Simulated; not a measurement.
# N on Ru(0001): change of the work function, part 3 of 4

Aim: the work function of Ru(0001) at several coverages of N (fcc site), and the dipole that each adsorbate carries.

Plane-wave DFT, PBE, built-in PAW.

So far, work function, upper face (eV): step 2 (the clean slab) 5.05; step 3 (37 atoms, coverage 0.111 ML, cell 3x3) 5.19.

## 4. Adsorbate added, k-mesh 6×6×1, coverage 0.25 ML

System of this step: N/Ru(0001). The cell holds 17 atoms: 16 Ru and 1 N. Its edges and angles: a = 5.400 Å, b = 5.400 Å, c = 25.983 Å, α = 90.0°, β = 90.0°, γ = 60.0°. Vacuum lies along c.

Another coverage, to see how the dipoles act on each other as their distance changes.

Contents of input.yaml:

```yaml
crystal:
  lattice:
    - [5.4, 0.0, 0.0]
    - [2.7, 4.6765371804, 0.0]
    - [0.0, 0.0, 25.9830787764]
  atoms:
    - { symbol: Ru, position: [0.3333333333, 0.3333333333, 0.3463792754] }
    - { symbol: Ru, position: [0.0, 0.0, 0.4286789913] }
    - { symbol: Ru, position: [0.3333333333, 0.3333333333, 0.511724914] }
    - { symbol: Ru, position: [0.0, 0.0, 0.5919740069] }
    - { symbol: Ru, position: [0.3333333333, 0.8333333333, 0.3463792754] }
    - { symbol: Ru, position: [0.0, 0.5, 0.4286789913] }
    - { symbol: Ru, position: [0.3333333333, 0.8333333333, 0.511724914] }
    - { symbol: Ru, position: [0.0, 0.5, 0.5919740069] }
    - { symbol: Ru, position: [0.8333333333, 0.3333333333, 0.3463792754] }
    - { symbol: Ru, position: [0.5, 0.0, 0.4286789913] }
    - { symbol: Ru, position: [0.8333333333, 0.3333333333, 0.511724914] }
    - { symbol: Ru, position: [0.5, 0.0, 0.5919740069] }
    - { symbol: Ru, position: [0.8333333333, 0.8333333333, 0.3463792754] }
    - { symbol: Ru, position: [0.5, 0.5, 0.4286789913] }
    - { symbol: Ru, position: [0.8333333333, 0.8333333333, 0.511724914] }
    - { symbol: Ru, position: [0.5, 0.5, 0.5919740069] }
    - { symbol: "N", position: [0.1666666667, 0.1666666667, 0.6536207246] }
kpoints:
  mp_grid: { grid: [6, 6, 1] }
hamiltonian:
  xc: pbe
scf:
  occupations: { method: fermi_dirac, width: 0.1 }
  convergence: { dr2_threshold: 1.0e-08 }
efield:
  axis: 3
  dipole_correction: true
  ramp_position: 0.97
  ramp_width: 0.06
relax:
  f_tol: 0.02
  max_steps: 60
  constraints: [{ sites: [0, 1, 4, 5, 8, 9, 12, 13] }]
output:
  dos: { projected: true, e_range: [-8, 4] }
  write_potential: true
  write_density: true
  volumetric_format: npy
  elf: true
```

Started as:

```
dft run input.yaml --threads 4 --pin off --max-ram 16384MiB --backend cpu --events-out ev --progress --plain --runs-dir out
```

Numbers of over 12 decimals in the logs are rounded to 6 here.

The program printed:

```text
[...]
Crystal: 17 atoms, lattice volume = 656.159 Å³
Basis set: ecut = 420 eV, 12765 PW (Γ), exchange–correlation on 80×80×360 points (8 copies of the dense FFT grid, shifted against one another)
Bands: 157, of which v1, the nominal top of the filled ones, is band 131 counted from 1 (130 counted from 0)
Symmetry: 6 space group operations
[...]
k-points: 7 of 36 (time reversal used)
[...]
SCF iter   1: F=—  HF=-94434.055260 eV  |F-HF|=—  |Δ(HF+E_count)|=         —  Δρ=1.07e-2  dr2=4.39e0  ethr=1.77e-3  p=-0.144 e·Å  D=-3.98e-2 V/Å  ΔV_dip=1.03 eV  dr2_dipole=1.98e-1  V_vac-E_F(+/−)=5.72/4.69 eV  ⟨swp⟩=8.4  Hψ=4829  notcnv=0
[...]
SCF iter  10: F=-94433.946917 eV  HF=-94433.946917 eV  |F-HF|=3.09e-8  |Δ(HF+E_count)|=   8.92e-8  Δρ=4.71e-7  dr2=1.73e-9  ethr=3.83e-12  p=-0.169 e·Å  D=-4.66e-2 V/Å  ΔV_dip=1.21 eV  dr2_dipole=7.98e-11  V_vac-E_F(+/−)=6.27/5.06 eV  ⟨swp⟩=10.4  Hψ=7906  notcnv=0
SCF 1 converged in 10 iterations: F = -94433.946917 eV  dr2 = 1.73e-9
[...]
relax step   1: F+E_penalty+E_count = -94433.94691702 eV  Δ(F+E_penalty+E_count) = +0.000e0 eV  max|allowed force component| = 4.072e0 eV/Å  Δτ_max = 0.0000 Å  (10 SCF iters, accepted)
[...]
SCF iter  10: F=-94434.927927 eV  HF=-94434.927927 eV  |F-HF|=3.69e-8  |Δ(HF+E_count)|=   3.11e-8  Δρ=6.53e-7  dr2=2.31e-9  ethr=3.83e-12  p=-0.111 e·Å  D=-3.06e-2 V/Å  ΔV_dip=0.80 eV  dr2_dipole=7.11e-11  V_vac-E_F(+/−)=5.84/5.05 eV  ⟨swp⟩=11.6  Hψ=8345  notcnv=0
SCF 2 converged in 10 iterations: F = -94434.927927 eV  dr2 = 2.31e-9
relax step   2: F+E_penalty+E_count = -94434.92792706 eV  Δ(F+E_penalty+E_count) = -9.810e-1 eV  max|allowed force component| = 1.984e0 eV/Å  Δτ_max = 0.1949 Å  (10 SCF iters, accepted)
SCF iter   1: F=—  HF=-94435.152922 eV  |F-HF|=—  |Δ(HF+E_count)|=         —  Δρ=6.25e-3  dr2=4.79e-1  ethr=1.28e-3  p=-0.111 e·Å  D=-3.06e-2 V/Å  ΔV_dip=0.80 eV  dr2_dipole=1.26e-1  V_vac-E_F(+/−)=5.83/5.03 eV  ⟨swp⟩=5.0  Hψ=2638  notcnv=0
[...]
SCF iter  10: F=-94435.096468 eV  HF=-94435.096468 eV  |F-HF|=4.93e-8  |Δ(HF+E_count)|=   9.71e-8  Δρ=8.53e-7  dr2=5.98e-9  ethr=3.83e-12  p=-0.062 e·Å  D=-1.70e-2 V/Å  ΔV_dip=0.44 eV  dr2_dipole=1.71e-11  V_vac-E_F(+/−)=5.49/5.05 eV  ⟨swp⟩=9.1  Hψ=8907  notcnv=0
SCF 3 converged in 10 iterations: F = -94435.096468 eV  dr2 = 5.98e-9
relax step   3: F+E_penalty+E_count = -94435.09646765 eV  Δ(F+E_penalty+E_count) = -1.685e-1 eV  max|allowed force component| = 7.133e-1 eV/Å  Δτ_max = 0.1712 Å  (10 SCF iters, accepted)
[...]
relax step   4: F+E_penalty+E_count = -94435.13674578 eV  Δ(F+E_penalty+E_count) = -4.028e-2 eV  max|allowed force component| = 2.607e-1 eV/Å  Δτ_max = 0.0400 Å  (9 SCF iters, accepted)
[...]
relax step   5: F+E_penalty+E_count = -94435.15999862 eV  Δ(F+E_penalty+E_count) = -2.325e-2 eV  max|allowed force component| = 2.645e-1 eV/Å  Δτ_max = 0.0582 Å  (9 SCF iters, accepted)
[...]
relax step   6: F+E_penalty+E_count = -94435.16195515 eV  Δ(F+E_penalty+E_count) = -1.957e-3 eV  max|allowed force component| = 1.731e-1 eV/Å  Δτ_max = 0.0432 Å  (8 SCF iters, accepted)
SCF iter   1: F=—  HF=-94435.164824 eV  |F-HF|=—  |Δ(HF+E_count)|=         —  Δρ=9.03e-4  dr2=1.25e-2  ethr=1.92e-5  p=-0.042 e·Å  D=-1.15e-2 V/Å  ΔV_dip=0.30 eV  dr2_dipole=1.41e-3  V_vac-E_F(+/−)=5.36/5.06 eV  ⟨swp⟩=2.0  Hψ=1957  notcnv=0
[...]
SCF iter   8: F=-94435.164736 eV  HF=-94435.164736 eV  |F-HF|=5.38e-8  |Δ(HF+E_count)|=   9.17e-9  Δρ=6.38e-7  dr2=3.52e-9  ethr=3.83e-12  p=-0.043 e·Å  D=-1.18e-2 V/Å  ΔV_dip=0.31 eV  dr2_dipole=1.28e-10  V_vac-E_F(+/−)=5.37/5.06 eV  ⟨swp⟩=11.3  Hψ=8391  notcnv=0
SCF 7 converged in 8 iterations: F = -94435.164736 eV  dr2 = 3.52e-9
relax step   7: F+E_penalty+E_count = -94435.16473571 eV  Δ(F+E_penalty+E_count) = -2.781e-3 eV  max|allowed force component| = 4.387e-3 eV/Å  Δτ_max = 0.0179 Å  (8 SCF iters, accepted)
[...]
SCF converged after 8 iterations
Free energy (F): -94435.164736 eV
[...]
Internal energy: -94434.558249 eV  (E = F + TS)
E sigma→0 (E₀):  -94434.861492 eV
Entropy (-TS):   -0.606487 eV (-35.676 meV/atom)
Fermi energy:    4.510400 eV
Dipole field:    D = -0.011839 V/Å  (p = -0.042930 e·Å, saw-weighted, corrected)
Work function:   Φ+ = 5.3692 eV   Φ− = 5.0616 eV
[...]
--- Forces (eV/Å), atoms counted from 1 ---
  atom   1  Ru    -0.02276443    -0.01314305     0.61341081
  atom   2  Ru     0.00062704     0.00036202    -0.57318618
  atom   3  Ru    -0.00379966    -0.00219373    -0.00160645
  atom   4  Ru     0.00086226     0.00049783    -0.00066569
  atom   5  Ru     0.00000000     0.02628609     0.61341081
  atom   6  Ru    -0.00000000    -0.00072404    -0.57318618
  atom   7  Ru    -0.00000000     0.00438747    -0.00160645
  atom   8  Ru     0.00000000    -0.00099565    -0.00066569
  atom   9  Ru     0.02276443    -0.01314305     0.61341081
  atom  10  Ru    -0.00062704     0.00036202    -0.57318618
  atom  11  Ru     0.00379966    -0.00219373    -0.00160645
  atom  12  Ru    -0.00086226     0.00049783    -0.00066569
  atom  13  Ru     0.00000000    -0.00000000     0.40660214
  atom  14  Ru    -0.00000000    -0.00000000    -0.52172045
  atom  15  Ru     0.00000000    -0.00000000    -0.00327586
  atom  16  Ru     0.00000000    -0.00000000     0.00200800
  atom  17  N      0.00000000     0.00000000     0.00252331
  max |Σ_I F_I| component: 5.41e-6 eV/Å
--- Band table (eV; the first three rows and the last of 7) ---
  k-point 0: bands = [... 127 lower, 5.0588, 5.0588, 5.2821, 5.4017, 5.4017, 5.5670, 5.5670, 5.7098, ... 22 higher]
  k-point 1: bands = [... 127 lower, 4.7284, 4.9230, 4.9778, 5.0928, 5.1299, 5.2971, 5.3249, 5.4930, ... 22 higher]
  k-point 2: bands = [... 127 lower, 4.0816, 4.3434, 4.3618, 4.6126, 4.6265, 4.7275, 4.7738, 4.8649, ... 22 higher]
  k-point 6: bands = [... 127 lower, 4.0150, 4.0851, 4.2045, 4.3143, 4.4214, 4.5131, 4.6793, 4.7960, ... 22 higher]
--- Relaxed structure (7 steps of the walk, 7 accepted, 0 SCFs on fresh bases) ---
  F+E_penalty+E_count = -94435.16473571 eV   max|allowed force component| = 4.387e-3 eV/Å
  atoms:
    - { symbol: Ru, position: [0.333333, 0.333333, 0.346379] }
    - { symbol: Ru, position: [2.66671216701714e-17, 2.6667121670171404e-17, 0.428679] }
    - { symbol: Ru, position: [0.332789, 0.332789, 0.511403] }
    - { symbol: Ru, position: [-0.00585098, -0.00585098, 0.595737] }
    - { symbol: Ru, position: [0.333333, 0.833333, 0.346379] }
    - { symbol: Ru, position: [5.551115123125783e-17, 0.5, 0.428679] }
    - { symbol: Ru, position: [0.332789, 0.834422, 0.511403] }
    - { symbol: Ru, position: [-0.00585098, 0.511702, 0.595737] }
    - { symbol: Ru, position: [0.833333, 0.333333, 0.346379] }
    - { symbol: Ru, position: [0.5, 2.6667121670171404e-17, 0.428679] }
    - { symbol: Ru, position: [0.834422, 0.332789, 0.511403] }
    - { symbol: Ru, position: [0.511702, -0.00585098, 0.595737] }
    - { symbol: Ru, position: [0.833333, 0.833333, 0.346379] }
    - { symbol: Ru, position: [0.5, 0.5, 0.428679] }
    - { symbol: Ru, position: [0.833333, 0.833333, 0.510135] }
    - { symbol: Ru, position: [0.5, 0.5, 0.590955] }
    - { symbol: N, position: [0.166667, 0.166667, 0.636841] }
```

It took 2.6 min on 4 threads of Arm Neoverse V1, shared host; peak memory 2.5 GiB; 10 min of CPU time.

The steps of the relaxation:

| step | energy less that of the first step (eV) | largest force component (eV/Å) |
| --- | --- | --- |
| 1 | 0.0000 | 4.0719 |
| 2 | -0.9810 | 1.9836 |
| 3 | -1.1496 | 0.7133 |
| 4 | -1.1898 | 0.2607 |
| 5 | -1.2131 | 0.2645 |
| 6 | -1.2150 | 0.1731 |
| 7 | -1.2178 | 0.0044 |

The run keeps the 6 symmetry operations that it works with, so distortions that break them were not tested.

The atoms that moved most (Å):

```
atom      dx      dy      dz  length
 N17   0.000   0.000  -0.436   0.436
 Ru8   0.000   0.055   0.098   0.112
Ru12   0.047  -0.027   0.098   0.112
 Ru4  -0.047  -0.027   0.098   0.112
Ru15   0.000   0.000  -0.041   0.041
Ru16   0.000   0.000  -0.026   0.026
Ru11   0.004  -0.003  -0.008   0.010
 Ru7   0.000   0.005  -0.008   0.010
```

Final coordinates:

```cif
data_structure
_symmetry_space_group_name_H-M 'P 1'
_symmetry_Int_Tables_number 1
_cell_length_a 5.4000
_cell_length_b 5.4000
_cell_length_c 25.9831
_cell_angle_alpha 90.000
_cell_angle_beta 90.000
_cell_angle_gamma 60.000
_cell_volume 656.16
loop_
_atom_site_label
_atom_site_type_symbol
_atom_site_fract_x
_atom_site_fract_y
_atom_site_fract_z
_atom_site_occupancy
Ru1 Ru 0.33333 0.33333 0.34638 1
Ru2 Ru 0.00000 0.00000 0.42868 1
Ru3 Ru 0.33279 0.33279 0.51140 1
Ru4 Ru 0.99415 0.99415 0.59574 1
Ru5 Ru 0.33333 0.83333 0.34638 1
Ru6 Ru 0.00000 0.50000 0.42868 1
Ru7 Ru 0.33279 0.83442 0.51140 1
Ru8 Ru 0.99415 0.51170 0.59574 1
Ru9 Ru 0.83333 0.33333 0.34638 1
Ru10 Ru 0.50000 0.00000 0.42868 1
Ru11 Ru 0.83442 0.33279 0.51140 1
Ru12 Ru 0.51170 0.99415 0.59574 1
Ru13 Ru 0.83333 0.83333 0.34638 1
Ru14 Ru 0.50000 0.50000 0.42868 1
Ru15 Ru 0.83333 0.83333 0.51013 1
Ru16 Ru 0.50000 0.50000 0.59096 1
N17 N 0.16667 0.16667 0.63684 1
```

This step gave:

* energy at zero smearing: -94434.8615 eV
* work function, upper face: 5.369 eV
* work function, lower face: 5.062 eV
* dipole along the normal: -0.04293 e·Å
* step between the vacuum levels: 0.3076 eV

The density of states has structure finer than the step of the table below, so its rows give means over 0.25 eV, whole bins alone (the curve runs from -8 to 1.98 eV). Peaks (eV: height): -3.580: 38.1, -3.400: 48.0, -2.920: 41.0, -1.890: 44.4, -1.710: 53.8, 0.000: 51.0, 0.960: 44.1.

The density of states by energy, zero at the Fermi level; means over each step:

```csv
energy (eV),density of states (states/eV a cell)
-7.75,0
-7.50,0.169
-7.25,0.903
-7.00,0.969
-6.75,1.26
-6.50,1.89
-6.25,7.91
-6.00,10.9
-5.75,17.0
-5.50,22.0
-5.25,25.5
-5.00,16.8
-4.75,17.7
-4.50,21.5
-4.25,23.6
-4.00,19.9
-3.75,15.8
-3.50,21.4
-3.25,15.7
-3.00,20.7
-2.75,27.4
-2.50,25.7
-2.25,25.2
-2.00,29.5
-1.75,27.6
-1.50,24.5
-1.25,18.8
-1.00,18.4
-0.75,19.1
-0.50,16.5
-0.25,18.9
0.00,20.7
0.25,20.7
0.50,21.2
0.75,22.9
1.00,26.2
1.25,25.9
1.50,22.7
1.75,12.8
```

Projected DOS per atom over height of the atomic layer and energy from the Fermi level. Layers: Ru4 Ru4 Ru4 Ru4 N from below.

Ten even steps from '0' (0.00 states/eV) to '9' (2.44 states/eV), each cell a mean:
```
32321
57641
66551
64551
53351
62351
53341
74461
95561
76661
66761
34440
44431
55641
45452
36534
27646
03434
00012
00000
00000
00000
```
Columns: height of the atomic layer (Å) from 9 to 16.5 (not evenly spaced); rows upwards: energy from the Fermi level (eV) from -7.96 to 1.95.

ELF in the ca plane at fractional y = 0.000, with atoms of Ru within 0.2 Å of it. It is the smooth field of the valence electrons, not physical close to the nuclei.

Values, 8 rows by 16 columns, each cell a mean:
```
0.30 0.27 0.41 0.55 0.28 0.26 0.31 0.58 0.33 0.08 0.01 0.00 0.00 0.00 0.00 0.00
0.29 0.33 0.27 0.30 0.26 0.37 0.25 0.34 0.27 0.13 0.02 0.00 0.00 0.00 0.00 0.00
0.28 0.30 0.29 0.35 0.27 0.32 0.25 0.40 0.26 0.11 0.02 0.00 0.00 0.00 0.00 0.00
0.33 0.29 0.45 0.54 0.29 0.27 0.34 0.54 0.36 0.08 0.01 0.00 0.00 0.00 0.00 0.00
0.30 0.27 0.41 0.55 0.29 0.26 0.32 0.57 0.35 0.24 0.03 0.00 0.00 0.00 0.00 0.00
0.29 0.33 0.27 0.29 0.26 0.38 0.25 0.24 0.57 0.54 0.08 0.00 0.00 0.00 0.00 0.00
0.28 0.30 0.29 0.36 0.26 0.33 0.26 0.32 0.49 0.47 0.07 0.00 0.00 0.00 0.00 0.00
0.33 0.29 0.45 0.53 0.30 0.28 0.34 0.55 0.35 0.16 0.02 0.00 0.00 0.00 0.00 0.00
```
Columns run along c (16.0 Å, from fractional 0.31 to 0.92 of the cell), rows up along a (5.4 Å). Atoms in or near the plane, at fractional coordinates: Ru at (0.43, 0.00), Ru at (0.60, 0.99), Ru at (0.43, 0.50), Ru at (0.60, 0.51).

Valence density in the ca plane at fractional y = 0.000, with atoms of Ru within 0.2 Å of it. It is the smooth field of the valence electrons, not physical close to the nuclei.

Ten steps, logarithmic in the rise over the least value, from '0' (0.00 × 1e0 e/Å³) to '9' (9.53 × 1e0 e/Å³), each cell a mean:
```
22333358998433333358998420000000000000000000
23443346775333443346875310000000000000000000
24554333443335654334443210000000000000000000
24664333333335664333433210000000000000000000
24554334664334543335664210000000000000000000
23333347987433333357997410000000000000000000
12333358998533333368998420000000000000000000
22333358998433333358997421000000000000000000
23443346775333443346775432000000000000000000
24554333443334654333444432100000000000000000
24665333333335664323334442100000000000000000
24554334654334553334554432100000000000000000
23333347887433333347886421000000000000000000
12333358998533333368998421000000000000000000
```
Columns run along c (16.0 Å, from fractional 0.31 to 0.92 of the cell), rows up along a (5.4 Å). Atoms in or near the plane, at fractional coordinates: Ru at (0.43, 0.00), Ru at (0.60, 0.99), Ru at (0.43, 0.50), Ru at (0.60, 0.51).

Electrostatic potential energy in the ca plane at fractional y = 0.000, with atoms of Ru within 0.2 Å of it. With pseudopotentials it is smooth inside the atoms' cores, unlike the true potential.

Values in eV, 8 rows by 16 columns, each cell a mean:
```
  4   2 -25 -58   0   1  -6 -68 -15   9  10  10  10  10  10  10
 -6 -12   1  -3  -1 -17   2  -6   4   9  10  10  10  10  10  10
 -3  -7  -3 -14   0 -11   1 -20   1   9  10  10  10  10  10  10
  6   4 -34 -71  -1   4  -8 -79 -21   9  10  10  10  10  10  10
  4   2 -25 -58   0   1  -4 -60 -12   9  10  10  10  10  10  10
 -6 -12   2  -3   0 -18   2  -2   2   9  10  10  10  10  10  10
 -3  -7  -3 -14   0 -12   2 -13   0   9  10  10  10  10  10  10
  6   4 -33 -70  -1   3  -7 -74 -19   9  10  10  10  10  10  10
```
Columns run along c (16.0 Å, from fractional 0.31 to 0.92 of the cell; values clipped at the 3rd and 97th percentile), rows up along a (5.4 Å). Atoms in or near the plane, at fractional coordinates: Ru at (0.43, 0.00), Ru at (0.60, 0.99), Ru at (0.43, 0.50), Ru at (0.60, 0.51).

The relaxation took 7 steps and lowered the energy by 1.2 eV; the largest force on the free atoms ends at 0.0044 eV/Å.

By hand: a sheet of dipoles makes a step −p/(ε₀A) in the electron's potential. With e/ε₀ = 180.95 V·Å, p = -0.04293 e·Å and A = 25.25 Å², that is −180.95 × (-0.04293) / 25.25 = +0.308 eV, and the two vacuum levels of the run differ by +0.308 eV.

The covered face has 5.37 eV, +0.32 eV against the clean one; the bare back face has moved by -0.01 eV, a measure of how thin the slab is.

## 5. Adsorbate added, k-mesh 6×6×1, coverage 0.5 ML

System of this step: N/Ru(0001). The cell holds 18 atoms: 16 Ru and 2 N. Cell: a = 5.400 Å, b = 5.400 Å, c = 25.983 Å, α = 90.0°, β = 90.0°, γ = 60.0°. Vacuum lies along c.

Another coverage, to see how the dipoles act on each other as their distance changes.

Changes to input.yaml since step 4:

```diff
@@ -23,2 +23,3 @@
     - { symbol: "N", position: [0.1666666667, 0.1666666667, 0.6536207246] }
+    - { symbol: "N", position: [0.6666666667, 0.1666666667, 0.6536207246] }
 kpoints:
```

The program printed:

```text
[...]
Crystal: 18 atoms, lattice volume = 656.159 Å³
Basis set: ecut = 420 eV, 12765 PW (Γ), exchange–correlation on 80×80×360 points (8 copies of the dense FFT grid, shifted against one another)
Bands: 160, of which v1, the nominal top of the filled ones, is band 133 counted from 1 (132 counted from 0)
Symmetry: 4 space group operations
[...]
- { symbol: Ru, position: [0.047073, 0.405855, 0.593282] }
[...]
- { symbol: Ru, position: [0.833333, 0.8333333333, 0.346379] }
    - { symbol: Ru, position: [0.500000, 0.5, 0.428679] }
    - { symbol: Ru, position: [0.833228, 0.833545, 0.512574] }
    - { symbol: Ru, position: [0.547073, 0.405855, 0.593282] }
    - { symbol: N, position: [0.195560, 0.108881, 0.640293] }
    - { symbol: N, position: [0.695560, 0.108881, 0.640293] }
[key lines of the parts left out:]
SCF converged after 7 iterations
Free energy (F): -94819.133978 eV
Fermi energy:    4.481301 eV
Dipole field:    D = -0.029801 V/Å  (p = -0.108064 e·Å, saw-weighted, corrected)
Work function:   Φ+ = 5.8571 eV   Φ− = 5.0827 eV
```

Run time: 9.9 min. Hardware: 4 threads; peak memory 2.9 GiB.

(Part 3 of 4 ends here.)

[Logs are printed without paths, hosts, clocks, repeated set-up lines and the standing remarks that a program may print on its own settings, such as how far it seeks lower states.]

[Hosts, paths, dates, database ids (printed as entryN), source tags and the programs' standing remarks are cut or masked in the printed files.]

[Maps of the electrostatic potential energy from the program leave out the sawtooth potential of an applied field or a dipole correction, so their vacuum need not be flat; planar profiles and work functions include it.]

[The density of states shown here was stored with 400 of the rows of the run's finer table, so its peaks can read low, often by over a quarter, or be missed, and its means over a window can be off by a tenth or more.]
